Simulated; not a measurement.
Computed results, one entry a study. Some values are withheld and marked by numbers in brackets.

**Relaxing random alloy of the bcc Mo-W line, x = 0.6296 (54 atoms)**

The cell holds 54 atoms: 20 Mo and 34 W. Its edges and angles: a = 9.524 Å, b = 9.524 Å, c = 9.525 Å, α = 90.0°, β = 90.0°, γ = 90.0°. It derives from Mo (bcc Mo-W) and W, repeated 3×3×3. bcc Mo-W: 54 atoms, 34 of 54 Mo sites given to W at random, cell and internal coordinates interpolated linearly between the end members (Vegard's rule), displaced by a Gaussian of 0.02 Å. Lattice constants are starting values near those of PBE; then relaxed.

* method: Kohn-Sham DFT, PBE, PAW (set soft_2), plane waves (and 2 further levels or steps)
* program: unnamed code
* settings of one run: cutoff 420 eV, 2×2×2 k-mesh, Fermi-Dirac occupations, smearing width 0.1 eV, threads 5, repeats 1×1×1, PAW set soft 2
* cost: 6 runs, 50 s in all on 1 × NVIDIA H100 80GB HBM3 with 5 threads of AMD EPYC 7R13 (Zen 3), shared host (the runs of this entry)
* notes: 87 levels are partly filled, by over 2 % (on the run’s k-points), as in a metal. The host structure and its lattice constant were typed by rule, without a check against the phase diagram. The levels lack spin–orbit coupling, which is large for the heavy elements here.
* energy change in the relaxation: -7.895 meV/atom
* r.m.s. displacement: [1]
* largest displacement: 0.059 Å
* free energy per atom: -8374.1803 eV/atom
* density: 15.7 g/cm³
* pressure: -0.003027 GPa
* r.m.s. force component: 0.00063 eV/Å
* wall time of the 6 DFT runs: 50 s

**Question.** What are the withheld values?

[1] r.m.s. displacement (Mo10W17 (random alloy of the bcc Mo-W line, x = 0.6296)): 0.031 Å. Relaxation lowers the energy by 7.89 meV/atom and moves atoms by 0.031 Å r.m.s.; the r.m.s. force component goes from 0.31 to 6.3e-4 eV/Å. Displacements are taken in the final cell, so they leave out its strain.

[Hosts, paths, dates, database ids (printed as entryN), source tags and the programs' standing remarks are cut or masked in the printed files.]
